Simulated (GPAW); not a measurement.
### The basis that the transmission of a Sc chain with an Au atom on top of one atom needs

The cell holds 14 atoms: 13 Sc and 1 Au. Its edges and angles: a = 9.000 Å, b = 9.000 Å, c = 36.400 Å, α = 90.0°, β = 90.0°, γ = 90.0°. Regions: left lead, 6 atoms (6 Sc); channel, 2 atoms (1 Sc and 1 Au); right lead, 6 atoms (6 Sc). Vacuum lies along a and b. The structure is stacked along c, and the current runs across the ab planes.

```
method                                             : GPAW LCAO, PAW setups; Landauer transmission from Green's functions with principal layers (ASE), zero bias (and 1 further level or step)
program                                            : GPAW 26.7.0
settings of one run                                : DZP basis, PBE, grid spacing 0.2 Å, smearing width 0.1 eV, energies (-2, 2, 0.05) eV, broadening 0.0001 eV, 1×1×2 SCF mesh, 10 k-points along the leads, period 11.2 Å, temperature 77 K, bias (0.1, 0.2, 0.5, 1, 1.5, 2) V
cost                                               : 6 runs, 10 min in all on 1 thread of Arm Neoverse V2, shared host (the runs of this entry)
notes                                              : The geometry was built from estimated bond lengths and not relaxed, so the numbers describe this model structure. The run had no spin polarisation, so a magnetic state, which chains and small molecules with open shells often have, wasn’t tested. Spin-orbit coupling is left out, which matters for the heavy atoms here. The currents use the zero-bias T(E) throughout, which holds only while the bias is small against the distance to the nearest feature.
conductance                                        : 2.76 G₀
transmission at the Fermi level, mean of the spins : 2.75
```

In the dzp basis the junction conducts 2.76 G₀ at 77 K, with T = 2.75 a spin at the Fermi level; the sz basis reaches that conductance within 10 %. At the Fermi level the three most open eigenchannels pass 1.00, 0.97 and 0.77.

[Logs are printed without paths, hosts, clocks, repeated set-up lines and the standing remarks that a program may print on its own settings, such as how far it seeks lower states.]

[Hosts, paths, dates, database ids (printed as entryN), source tags and the programs' standing remarks are cut or masked in the printed files.]
